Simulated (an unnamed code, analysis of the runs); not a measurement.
# Scatterers in a linear C chain, part 4 of 5

Wanted: T(E), conductance and thermopower of the chain with each of a few defects.

unnamed code; DFT PBEsol, plane waves, PAW; relaxation of a chain's period (the session's first sound run).

So far, conductance of the junction (G₀): step 5 (transmission, 16 atoms, spin collinear, defect one C …) 0.943. Also conductance of the lead as this run defines it (G₀): step 3 (the perfect wire) 2.00.

**7. Relaxing the junction, 16 atoms, spin collinear, defect two C replaced by Ru, 2 periods apart**

This step: DFT PBEsol, plane waves, PAW; relaxation of a junction in a chain, ends held (unnamed code).

System of this step: linear C chain, two C replaced by Ru, 2 periods apart. The cell holds 16 atoms: 14 C and 2 Ru. Its edges and angles: a = 7.500 Å, b = 7.500 Å, c = 23.018 Å, α = 90.0°, β = 90.0°, γ = 90.0°. Regions: held atoms, 8 atoms (8 C); free atoms, 8 atoms (6 C and 2 Ru). Vacuum lies along a and b. The structure's axis is c.

8 atoms at the defect are free to relax, while 8 stay where the perfect chain has them, so that the ends still repeat as a lead.

Contents of input.yaml:

```yaml
crystal:
  lattice:
    - [7.5, 0.0, 0.0]
    - [0.0, 7.5, 0.0]
    - [0.0, 0.0, 23.0180740246]
  atoms:
    - { symbol: C, position: [0.5, 0.5, 0.0] }
    - { symbol: C, position: [0.5, 0.5, 0.055657551] }
    - { symbol: C, position: [0.5, 0.5, 0.111315102] }
    - { symbol: C, position: [0.5, 0.5, 0.166972653] }
    - { symbol: C, position: [0.5, 0.5, 0.222630204] }
    - { symbol: C, position: [0.5, 0.5, 0.278287754] }
    - { symbol: C, position: [0.5, 0.5, 0.333945305] }
    - { symbol: Ru, position: [0.5, 0.5, 0.416972653], spin: 2.0 }
    - { symbol: C, position: [0.5, 0.5, 0.5] }
    - { symbol: Ru, position: [0.5, 0.5, 0.583027347], spin: 2.0 }
    - { symbol: C, position: [0.5, 0.5, 0.666054695] }
    - { symbol: C, position: [0.5, 0.5, 0.721712246] }
    - { symbol: C, position: [0.5, 0.5, 0.777369796] }
    - { symbol: C, position: [0.5, 0.5, 0.833027347] }
    - { symbol: C, position: [0.5, 0.5, 0.888684898] }
    - { symbol: C, position: [0.5, 0.5, 0.944342449] }
magnetization:
  spin_polarized: true
kpoints:
  mp_grid: { grid: [1, 1, 3] }
scf:
  occupations: { method: fermi_dirac, width: 0.05 }
hamiltonian:
  xc: pbesol
relax:
  constraints: [{ sites: [0, 1, 2, 3, 12, 13, 14, 15] }]
  f_tol: 0.03
  max_steps: 40
```

Started as:

```bash
> dft run input.yaml --threads 4 --pin off --max-ram 8192MiB --backend cpu --events-out ev --progress --plain --runs-dir out
```

Numbers of over 12 decimals in the logs are rounded to 6 here.

The program printed:

```text
Warning: crystal.symmetry: narrowed to the stabiliser of the relax constraints — unitary ops 16 → 8; lowered at sites 4, 12 (the operations that carried what is held of a site onto what its image site leaves free; the constrained walk keeps no symmetry that its constraints do not admit)
[...]
Crystal: 16 atoms, lattice volume = 1294.767 Å³
Basis set: ecut = 420 eV, 25349 PW (Γ), exchange–correlation on 108×108×320 points (8 copies of the dense FFT grid, shifted against one another)
Bands: 62, of which v1, the nominal top of the filled ones, is band 44 counted from 1 (43 counted from 0)
Symmetry: 8 space group operations
k-points: 2 of 3 (time reversal used)
[...]
Starting moments: Σ|m| = 4 μB on 2 of 16 sites
[...]
SCF iter   1: F=—  HF=-15075.254333 eV  |F-HF|=—  |Δ(HF+E_count)|=         —  Δρ=3.32e-2 (↑3.00e-2 ↓3.32e-2)  dr2=1.06e2  dr2_m=1.18e0  M=4.001 μB ∫|m|=4.681 μB  β_m=0.30  ethr=3.10e-3  ⟨swp⟩=6.8  Hψ=1165  notcnv=0
[...]
SCF iter  29: F=-15059.151305 eV  HF=-15059.151306 eV  |F-HF|=4.73e-7  |Δ(HF+E_count)|=   3.78e-6  Δρ=7.21e-6 (↑7.21e-6 ↓6.16e-6)  dr2=1.04e-6  dr2_m=2.62e-7  M=2.800 μB ∫|m|=4.853 μB  ethr=2.64e-9  ⟨swp⟩=2.0  Hψ=680  notcnv=0
SCF 1 converged in 29 iterations: F = -15059.151305 eV  dr2 = 1.04e-6
[...]
relax step   1: F+E_penalty+E_count = -15059.15130530 eV  Δ(F+E_penalty+E_count) = +0.000e0 eV  max|allowed force component| = 2.882e0 eV/Å  Δτ_max = 0.0000 Å  (29 SCF iters, dr2 threshold 2.25e-5 eV, accepted)
[...]
SCF iter   6: F=-15059.421464 eV  HF=-15059.421502 eV  |F-HF|=3.85e-5  |Δ(HF+E_count)|=   3.05e-5  Δρ=3.26e-5 (↑3.26e-5 ↓2.95e-5)  dr2=4.95e-5  dr2_m=3.73e-6  M=2.635 μB ∫|m|=4.406 μB  ethr=7.85e-8  ⟨swp⟩=2.0  Hψ=830  notcnv=0
SCF 2 converged in 6 iterations: F = -15059.421464 eV  dr2 = 4.95e-5
relax step   2: F+E_penalty+E_count = -15059.42146379 eV  Δ(F+E_penalty+E_count) = -2.702e-1 eV  max|allowed force component| = 1.891e0 eV/Å  Δτ_max = 0.0590 Å  (6 SCF iters, dr2 threshold 1.00e-4 eV, accepted)
SCF iter   1: F=—  HF=-15059.339968 eV  |F-HF|=—  |Δ(HF+E_count)|=         —  Δρ=3.63e-3 (↑3.31e-3 ↓3.63e-3)  dr2=1.83e-1  dr2_m=7.46e-2  M=2.403 μB ∫|m|=4.265 μB  β_m=0.30  ethr=2.65e-3  ⟨swp⟩=4.0  Hψ=526  notcnv=0  defer=36
[...]
SCF iter   8: F=-15059.538505 eV  HF=-15059.538512 eV  |F-HF|=6.64e-6  |Δ(HF+E_count)|=   1.40e-5  Δρ=1.93e-5 (↑9.35e-6 ↓1.93e-5)  dr2=9.20e-6  dr2_m=2.05e-6  M=2.370 μB ∫|m|=4.396 μB  ethr=7.47e-8  ⟨swp⟩=2.0  Hψ=825  notcnv=0
SCF 3 converged in 8 iterations: F = -15059.538505 eV  dr2 = 9.20e-6
relax step   3: F+E_penalty+E_count = -15059.53850540 eV  Δ(F+E_penalty+E_count) = -1.170e-1 eV  max|allowed force component| = 9.080e-1 eV/Å  Δτ_max = 0.0960 Å  (8 SCF iters, dr2 threshold 1.00e-4 eV, accepted)
[...]
relax step   4: F+E_penalty+E_count = -15059.56240345 eV  Δ(F+E_penalty+E_count) = -2.390e-2 eV  max|allowed force component| = 1.158e-1 eV/Å  Δτ_max = 0.0318 Å  (9 SCF iters, dr2 threshold 1.00e-4 eV, accepted)
SCF iter   1: F=—  HF=-15059.563306 eV  |F-HF|=—  |Δ(HF+E_count)|=         —  Δρ=1.68e-4 (↑1.68e-4 ↓1.68e-4)  dr2=7.95e-4  dr2_m=7.54e-5  M=2.444 μB ∫|m|=4.394 μB  β_m=0.65  ethr=5.58e-6  ⟨swp⟩=2.0  Hψ=459  notcnv=0  defer=38
[...]
SCF iter  11: F=-15059.562959 eV  HF=-15059.562959 eV  |F-HF|=1.48e-9  |Δ(HF+E_count)|=   1.63e-8  Δρ=4.54e-7 (↑3.48e-7 ↓4.54e-7)  dr2=3.51e-9  dr2_m=1.34e-9  M=2.440 μB ∫|m|=4.389 μB  ethr=5.92e-11  ⟨swp⟩=2.0  Hψ=787  notcnv=0
SCF 5 converged in 11 iterations: F = -15059.562959 eV  dr2 = 3.51e-9
relax step   5: F+E_penalty+E_count = -15059.56295906 eV  Δ(F+E_penalty+E_count) = -5.556e-4 eV  max|allowed force component| = 2.307e-2 eV/Å  Δτ_max = 0.0046 Å  (11 SCF iters, accepted)
SCF converged after 11 iterations
Magnetization: 2.4399 μB (45.2199 up, 42.7801 down)
Absolute magnetization: 4.3898 μB (∫|ρ↑−ρ↓|, with the PAW one-centre terms)
[...]
Per-site moments (μB) at R_I (Å): [(-0.034446, 0.528466), (0.013004, 0.528466), (-0.034934, 0.528466), (0.012447, 0.524503), (-0.035033, 0.524503), (0.012549, 0.525509), (-0.039805, 0.525509), (0.768738, 0.736351), (-0.151664, 0.736351), (0.773135, 0.737488), (-0.041028, 0.526026), (0.012832, 0.526026), (-0.036634, 0.528466), (0.012953, 0.528466), (-0.034873, 0.528466), (0.013067, 0.528466)]
Free energy (F): -15059.562959 eV
[...]
Internal energy: -15059.504597 eV  (E = F + TS)
E sigma→0 (E₀):  -15059.533778 eV
Entropy (-TS):   -0.058362 eV (-3.648 meV/atom)
Fermi energy:    -3.429286 eV
[...]
--- Forces (eV/Å), atoms counted from 1 ---
  atom   1  C     -0.00000000     0.00000000    -0.06035221
  atom   2  C     -0.00000000     0.00000000     0.41051487
  atom   3  C      0.00000000     0.00000000    -0.84717502
  atom   4  C      0.00000000     0.00000000     0.69662457
  atom   5  C     -0.00000000     0.00000000     0.00821054
  atom   6  C     -0.00000000     0.00000000    -0.02307038
  atom   7  C     -0.00000000     0.00000000    -0.00948953
  atom   8  Ru     0.00000000     0.00000000     0.01205877
  atom   9  C      0.00000000     0.00000000    -0.00142331
  atom  10  Ru     0.00000000     0.00000000     0.00048174
  atom  11  C      0.00000000     0.00000000     0.00535402
  atom  12  C      0.00000000     0.00000000     0.00796109
  atom  13  C     -0.00000000     0.00000000     0.60819821
  atom  14  C      0.00000000     0.00000000    -1.19660898
  atom  15  C      0.00000000     0.00000000     0.66684650
  atom  16  C      0.00000000     0.00000000    -0.27813127
  max |Σ_I F_I| component: 4.04e-7 eV/Å
--- Relaxed structure (5 steps of the walk, 5 accepted, 0 SCFs on fresh bases) ---
  F+E_penalty+E_count = -15059.56295906 eV   max|allowed force component| = 2.307e-2 eV/Å
  atoms:
    - { symbol: C, position: [0.5, 0.5, 0.0] }
    - { symbol: C, position: [0.5, 0.5, 0.055657551] }
    - { symbol: C, position: [0.5, 0.5, 0.111315102] }
    - { symbol: C, position: [0.5, 0.5, 0.166972653] }
    - { symbol: C, position: [0.5, 0.5, 0.222213] }
    - { symbol: C, position: [0.5, 0.5, 0.278915] }
    - { symbol: C, position: [0.5, 0.5, 0.334262] }
    - { symbol: Ru, position: [0.5, 0.5, 0.422257] }
    - { symbol: C, position: [0.5, 0.5, 0.499809] }
    - { symbol: Ru, position: [0.5, 0.5, 0.577481] }
    - { symbol: C, position: [0.5, 0.5, 0.665343] }
    - { symbol: C, position: [0.5, 0.5, 0.720744] }
    - { symbol: C, position: [0.5, 0.5, 0.777370] }
    - { symbol: C, position: [0.5, 0.5, 0.833027347] }
    - { symbol: C, position: [0.5, 0.5, 0.888684898] }
    - { symbol: C, position: [0.5, 0.5, 0.944342449] }
```

Run time: 33 s. Hardware: 4 threads of Intel Xeon 6975P-C (Granite Rapids), shared host; peak memory 1.9 GiB.

Relaxation path:

```tsv
step	energy less that of the first step (eV)	largest force component (eV/Å)
1	0.0000	2.8820
2	-0.2702	1.8909
3	-0.3872	0.9080
4	-0.4111	0.1158
5	-0.4117	0.0231
```

The atoms that moved most (Å):

```tsv
atom	dx	dy	dz	length
Ru10	0.000	0.000	-0.128	0.128
Ru8	0.000	0.000	0.122	0.122
C12	0.000	0.000	-0.022	0.022
C11	0.000	0.000	-0.016	0.016
C6	0.000	0.000	0.014	0.014
C5	0.000	0.000	-0.010	0.010
C7	0.000	0.000	0.007	0.007
```

Numbers from this step:

```yaml
energy_at_zero_smearing: -15059.5338 eV
total_moment: 2.440 μB
absolute_moment: 4.390 μB
```

Site moment by atom:

```tsv
atom	site moment (μB)
C1	-0.034
C2	0.013
C3	-0.035
C4	0.012
C5	-0.035
C6	0.013
C7	-0.040
Ru8	0.769
C9	-0.152
Ru10	0.773
C11	-0.041
C12	0.013
C13	-0.037
C14	0.013
C15	-0.035
C16	0.013
```

The largest force component on a free atom ends at 0.023 eV/Å, under the limit of 0.03. The first Ru ends nearest to C at 1.79 Å and C at 2.03 Å; its sphere holds +0.77 μB.

**8. The open system, 16 atoms, spin collinear, defect two C replaced by Ru, 2 periods apart**

This step: DFT PBEsol, plane waves, PAW; transmission of a junction in a chain (unnamed code).

The transmission is computed for this geometry in the same way.

Contents of input.yaml:

```yaml
crystal:
  lattice:
    - [7.5, 0.0, 0.0]
    - [0.0, 7.5, 0.0]
    - [0.0, 0.0, 23.0180740246]
  atoms:
    - { symbol: C, position: [0.5, 0.5, 0.0] }
    - { symbol: C, position: [0.5, 0.5, 0.055657551] }
    - { symbol: C, position: [0.5, 0.5, 0.111315102] }
    - { symbol: C, position: [0.5, 0.5, 0.166972653] }
    - { symbol: C, position: [0.5, 0.5, 0.2222128336] }
    - { symbol: C, position: [0.5, 0.5, 0.2789154115] }
    - { symbol: C, position: [0.5, 0.5, 0.334261519] }
    - { symbol: Ru, position: [0.5, 0.5, 0.4222572518], spin: 0.77 }
    - { symbol: C, position: [0.5, 0.5, 0.4998090927], spin: -0.15 }
    - { symbol: Ru, position: [0.5, 0.5, 0.5774806406], spin: 0.77 }
    - { symbol: C, position: [0.5, 0.5, 0.665343381] }
    - { symbol: C, position: [0.5, 0.5, 0.7207440071] }
    - { symbol: C, position: [0.5, 0.5, 0.777369796] }
    - { symbol: C, position: [0.5, 0.5, 0.833027347] }
    - { symbol: C, position: [0.5, 0.5, 0.888684898] }
    - { symbol: C, position: [0.5, 0.5, 0.944342449] }
magnetization:
  spin_polarized: true
kpoints:
  mp_grid: { grid: [1, 1, 6] }
scf:
  occupations: { method: fermi_dirac, width: 0.05 }
hamiltonian:
  xc: pbesol
output:
  transmission:
    e_range: [-2, 2]
    de: 0.035
    kmesh: [1, 1]
    reduced_basis: true
    leads: [[15, 0]]
  dos: { projected: true, e_range: [-4, 3] }
  write_potential: true
  write_density: true
  volumetric_format: npy
```

The program printed:

```text
[...]
Crystal: 16 atoms, lattice volume = 1294.767 Å³
Basis set: ecut = 420 eV, 25349 PW (Γ)
Bands: 61, of which v1, the nominal top of the filled ones, is band 44 counted from 1 (43 counted from 0)
Symmetry: 8 space group operations
[...]
k-points: 4 of 6 (time reversal used)
[...]
Starting moments: Σ|m| = 1.69 μB on 3 of 16 sites
[...]
SCF iter   1: F=—  HF=-15073.422228 eV  |F-HF|=—  |Δ(HF+E_count)|=         —  Δρ=3.74e-2 (↑2.68e-2 ↓3.74e-2)  dr2=1.10e2  dr2_m=2.56e0  M=4.019 μB ∫|m|=4.808 μB  β_m=0.30  ethr=3.10e-3  ⟨swp⟩=6.5  Hψ=2266  notcnv=0  defer=5
[...]
SCF iter  26: F=-15059.542076 eV  HF=-15059.542076 eV  |F-HF|=6.79e-8  |Δ(HF+E_count)|=   1.95e-8  Δρ=1.00e-6 (↑9.78e-7 ↓1.00e-6)  dr2=7.74e-8  dr2_m=4.35e-9  M=2.739 μB ∫|m|=3.907 μB  ethr=1.14e-10  ⟨swp⟩=15.4  Hψ=3067  notcnv=0
SCF 1 converged in 26 iterations: F = -15059.542076 eV  dr2 = 7.74e-8
[...]
transmission: 58 of 348 steps passed
transmission: 87 of 348 steps passed
[...]
transmission: 348 of 348 steps passed
Symmetry: 4 space group operations
[...]
SCF iter   3: F=—  HF=-15059.536697 eV  |F-HF|=—  |Δ(HF+E_count)|=   1.21e-3  Δρ=7.21e-4 (↑5.64e-4 ↓7.21e-4)  dr2=1.27e-1  dr2_m=1.83e-3  M=2.850 μB ∫|m|=3.990 μB  ethr=1.50e-6  ⟨swp⟩=1.5  Hψ=1641  notcnv=0
an SCF along what the orbitals of the run's state read of its open shells (or to have them read: on a GPU, or by another smearing), with 4 of the crystal's symmetry operations given up, reached no lower state that the run goes on to. This is no proof of a minimum
[...]
SCF converged after 26 iterations
Magnetization: 2.7390 μB (45.3695 up, 42.6305 down)
Absolute magnetization: 3.9072 μB (∫|ρ↑−ρ↓|, with the PAW one-centre terms)
[...]
Per-site moments (μB) at R_I (Å): [(-0.017019, 0.528466), (0.00705695, 0.528466), (-0.017435, 0.528466), (0.00714204, 0.524503), (-0.018043, 0.524503), (0.00840186, 0.525509), (-0.024486, 0.525509), (0.761569, 0.736351), (-0.136924, 0.736351), (0.765321, 0.737488), (-0.024977, 0.526026), (0.00856945, 0.526026), (-0.018841, 0.528466), (0.00742162, 0.528466), (-0.017393, 0.528466), (0.00709184, 0.528466)]
Free energy (F): -15059.542076 eV
[...]
Internal energy: -15059.464450 eV  (E = F + TS)
E sigma→0 (E₀):  -15059.503263 eV
Entropy (-TS):   -0.077626 eV (-4.852 meV/atom)
Fermi energy:    -3.404053 eV
[...]
--- Band table (eV; the first three rows and the last of 8) ---
  k-point 0 ↑: bands = [... 40 lower, -4.3465, -4.3112, -4.2740, -4.1444, -4.1444, -3.4472, -3.4472, -2.9075, ... 13 higher]
  k-point 1 ↑: bands = [... 40 lower, -4.3465, -4.3112, -4.2740, -4.2595, -4.2595, -3.3343, -3.3343, -2.9075, ... 13 higher]
  k-point 2 ↑: bands = [... 40 lower, -4.4901, -4.4901, -4.3465, -4.3112, -4.2740, -3.1260, -3.1260, -2.9075, ... 13 higher]
  k-point 3 ↓: bands = [... 40 lower, -3.7362, -3.6547, -3.3396, -3.0493, -2.9621, -2.9377, -2.9377, -2.1478, ... 13 higher]
--- Transmission ---
  basis      : 497 plane waves across, 29 finite elements along
  points     : 1, standing for a mesh of 1 x 1
[...]
filled         : 161.0 meV over the level at which it is neutral
    channels       : 2.000000e0 up, 2.000000e0 down
[...]
junction   : crystal 0 to crystal 0, 0.11 to 21.85 Å
    transmission   : 5.214068e-1 up, 1.188851e0 down
[...]
conductance    : 1.1746e14 S/m² at 300 K (1.1741e14 on every other energy)
[...]
resistance     : 4.0245e-3 Ω µm² beyond half of each lead's own
```

It took 48 s on 4 threads; peak memory 2.4 GiB; 3 min of CPU time.

This step gave:

```
energy at zero smearing                                       : -15059.5033 eV
total moment                                                  : 2.739 μB
absolute moment                                               : 3.907 μB
transmission at the energy nearest the Fermi level, spin up   : 0.5214
transmission at the energy nearest the Fermi level, spin down : 1.189
step of the lead's Hamiltonian                                : 47.4 meV
conductance of the junction                                   : 0.8527 G₀
```

Transmission against energy, zero at the Fermi level:

```tsv
energy (eV)	spin up	spin down
-2.00	1.35	0.460
-1.90	1.58	0.524
-1.79	1.79	0.605
-1.69	1.95	0.707
-1.58	2.00	0.831
-1.48	1.93	0.976
-1.37	1.78	1.14
-1.23	1.53	1.38
-1.12	1.33	1.56
-1.02	1.17	1.73
-0.92	1.02	1.87
-0.81	0.905	1.96
-0.70	0.809	2.00
-0.60	0.732	1.97
-0.49	0.671	1.89
-0.39	0.622	1.76
-0.28	0.583	1.60
-0.18	0.554	1.44
-0.07	0.532	1.29
-0.01	0.521	1.19
0.07	0.514	1.10
0.17	0.507	0.984
0.28	0.507	0.888
0.38	0.513	0.811
0.48	0.525	0.752
0.59	0.545	0.707
0.69	0.572	0.676
0.80	0.608	0.658
0.91	0.655	0.652
1.01	0.714	0.657
1.11	0.788	0.675
1.22	0.880	0.705
1.36	1.03	0.767
1.47	1.18	0.832
1.57	1.34	0.917
1.68	1.52	1.02
1.78	1.70	1.15
1.89	1.85	1.30
1.99	1.96	1.47
```

Table of open channels of the lead by energy, zero at the Fermi level:

```tsv
energy (eV)	spin up	spin down
-2.000	2	2
-1.895	2	2
-1.790	2	2
-1.685	2	2
-1.615	2	2
-1.510	2	2
-1.405	2	2
-1.300	2	2
-1.195	2	2
-1.090	2	2
-0.985	2	2
-0.915	2	2
-0.810	2	2
-0.705	2	2
-0.600	2	2
-0.495	2	2
-0.390	2	2
-0.285	2	2
-0.215	2	2
-0.110	2	2
-0.005	2	2
0.100	2	2
0.205	2	2
0.310	2	2
0.415	2	2
0.485	2	2
0.590	2	2
0.695	2	2
0.800	2	2
0.905	2	2
1.010	2	2
1.115	2	2
1.185	2	2
1.290	2	2
1.395	2	2
1.500	2	2
1.605	2	2
1.710	2	2
1.815	2	2
1.885	2	2
```

Projected DOS an atom over height of the atomic layer and energy from the Fermi level. Layers: C C C C C C C Ru C Ru C C C C C C (hydrogen named only where alone); broadened by a Gaussian of 0.15 eV, since few k-points sample the long cell.

Values in states/eV, 22 rows by 16 columns, each cell a mean:
```
0.05 0.46 0.13 0.32 0.28 0.17 0.47 1.01 1.28 1.00 0.47 0.17 0.27 0.33 0.12 0.47
0.01 0.21 0.05 0.15 0.11 0.08 0.21 0.69 0.78 0.68 0.21 0.08 0.11 0.16 0.04 0.21
0.01 0.02 0.01 0.01 0.01 0.01 0.03 0.19 0.15 0.19 0.03 0.01 0.01 0.01 0.01 0.02
0.13 0.01 0.13 0.01 0.12 0.03 0.16 1.74 0.67 1.76 0.16 0.03 0.13 0.01 0.13 0.01
0.54 0.03 0.54 0.06 0.50 0.11 0.57 3.45 0.66 3.44 0.59 0.10 0.52 0.06 0.54 0.03
0.68 0.05 0.68 0.06 0.65 0.09 0.76 2.24 0.37 2.23 0.78 0.09 0.67 0.06 0.68 0.05
0.34 0.03 0.34 0.03 0.33 0.04 0.39 2.30 0.21 2.36 0.40 0.04 0.34 0.03 0.34 0.03
0.06 0.09 0.07 0.09 0.07 0.09 0.09 2.41 0.04 2.37 0.09 0.09 0.07 0.09 0.06 0.09
0.10 0.23 0.11 0.22 0.12 0.23 0.20 1.97 0.06 1.98 0.19 0.22 0.12 0.22 0.10 0.23
0.16 0.33 0.17 0.31 0.20 0.30 0.37 4.40 0.11 4.43 0.36 0.30 0.20 0.32 0.17 0.34
0.09 0.32 0.13 0.27 0.20 0.21 0.39 2.14 0.15 2.14 0.38 0.21 0.20 0.27 0.12 0.33
0.09 0.38 0.14 0.30 0.26 0.20 0.47 1.35 0.17 1.37 0.47 0.19 0.27 0.30 0.14 0.39
0.13 0.41 0.20 0.29 0.35 0.19 0.65 3.47 0.29 3.48 0.65 0.19 0.36 0.30 0.20 0.41
0.06 0.24 0.12 0.15 0.23 0.11 1.15 2.29 1.09 2.26 1.15 0.11 0.24 0.15 0.12 0.24
0.14 0.08 0.10 0.14 0.07 0.16 0.88 0.75 0.87 0.74 0.87 0.16 0.07 0.14 0.09 0.08
0.72 0.13 0.38 0.60 0.03 0.67 0.74 0.36 0.44 0.37 0.71 0.64 0.04 0.61 0.37 0.13
0.73 0.14 0.36 0.63 0.04 0.63 0.73 0.41 0.26 0.43 0.71 0.60 0.04 0.63 0.35 0.14
0.16 0.09 0.13 0.14 0.07 0.19 0.18 0.42 0.51 0.41 0.18 0.18 0.07 0.14 0.13 0.09
0.09 0.29 0.32 0.09 0.26 0.37 0.19 1.26 1.73 1.23 0.19 0.38 0.26 0.09 0.33 0.28
0.09 0.52 0.66 0.13 0.36 0.79 0.52 1.35 1.52 1.33 0.52 0.80 0.36 0.14 0.67 0.51
0.05 0.50 0.69 0.12 0.28 0.82 0.64 1.28 1.16 1.27 0.65 0.82 0.27 0.13 0.70 0.48
0.01 0.13 0.18 0.04 0.06 0.21 0.19 0.45 0.39 0.45 0.19 0.21 0.06 0.04 0.18 0.12
```
Columns: height of the atomic layer (Å) from 0 to 21.7 (not evenly spaced); rows upwards: energy from the Fermi level (eV) from -3.98 to 1.47.

Site moment by atom:

```tsv
atom	site moment (μB)
C1	-0.017
C2	0.007
C3	-0.017
C4	0.007
C5	-0.018
C6	0.008
C7	-0.024
Ru8	0.762
C9	-0.137
Ru10	0.765
C11	-0.025
C12	0.009
C13	-0.019
C14	0.007
C15	-0.017
C16	0.007
```

The conductance is 0.853 G₀, with 2 spin-up and 2 spin-down channels open in the lead. The lead's Hamiltonian steps by 47.4 meV, which the program calls too much for a lead. The largest term of the program's error estimate is 15 %.

**9. Conductance and thermopower from T(E), 16 atoms**

This step: Landauer integrals over the computed T(E), interpolated linearly between its energies (analysis of the runs above).

Numbers from this step:

```
conductance at 300 K, interpolated from T(E) : 0.8529 G₀
thermopower at 300 K                         : 6.179 μV/K
Lorenz number over L0                        : 1.002
spin polarisation of the transmission        : -38.84 %
```

T(E) held rigid; rough near sharp steps of T(E). Conductance at 300 K against shift of the leads' level:

```tsv
shift of the leads' level (eV)	conductance at 300 K (G₀)
-1.65	1.36
-1.55	1.43
-1.45	1.46
-1.40	1.46
-1.30	1.46
-1.20	1.45
-1.10	1.45
-1.05	1.45
-0.95	1.45
-0.85	1.44
-0.75	1.42
-0.65	1.38
-0.60	1.35
-0.50	1.28
-0.40	1.20
-0.30	1.11
-0.20	1.02
-0.15	0.972
-0.05	0.890
0.05	0.818
0.15	0.758
0.20	0.732
0.30	0.690
0.40	0.658
0.50	0.637
0.60	0.626
0.65	0.625
0.75	0.629
0.85	0.643
0.95	0.667
1.05	0.703
1.10	0.725
1.20	0.781
1.30	0.852
1.40	0.939
1.45	0.990
1.55	1.10
1.65	1.24
```

T(E) held rigid; rough near sharp steps of T(E). The thermopower at 300 K by shift of the leads' level:

```tsv
shift of the leads' level (eV)	thermopower at 300 K (μV/K)
-1.6	-3.61
-1.4	-0.212
-1.2	0.249
-1.0	0.0757
-0.8	1.11
-0.6	3.23
-0.4	5.36
-0.2	6.45
0.0	6.18
0.2	4.85
0.4	2.90
0.6	0.686
0.8	-1.60
1.0	-3.84
1.2	-5.90
1.4	-7.53
1.6	-8.24
```

The two levels move by half the bias each and T(E) is held rigid. Table of current from the zero-bias T(E) by bias:

```tsv
bias (V)	current from the zero-bias T(E) (μA)
0.000	0
0.100	6.61
0.200	13.2
0.300	19.9
0.400	26.7
0.500	33.5
0.600	40.4
0.700	47.4
0.800	54.5
0.900	61.8
1.000	69.2
1.100	76.7
1.200	84.3
1.300	92.0
1.400	99.8
1.500	108
1.600	116
1.700	124
1.800	132
1.900	140
2.000	148
```

The thermopower is 6.18 μV/K. The Lorenz ratio is 1.00, where the Wiedemann-Franz law gives 1. Moving the level by up to 0.1 eV either way gives 5.6 to 6.5 μV/K.

(Continued in part 5 of 5.)

[Logs are printed without paths, hosts, clocks, repeated set-up lines and the standing remarks that a program may print on its own settings, such as how far it seeks lower states.]

[Hosts, paths, dates, database ids (printed as entryN), source tags and the programs' standing remarks are cut or masked in the printed files.]
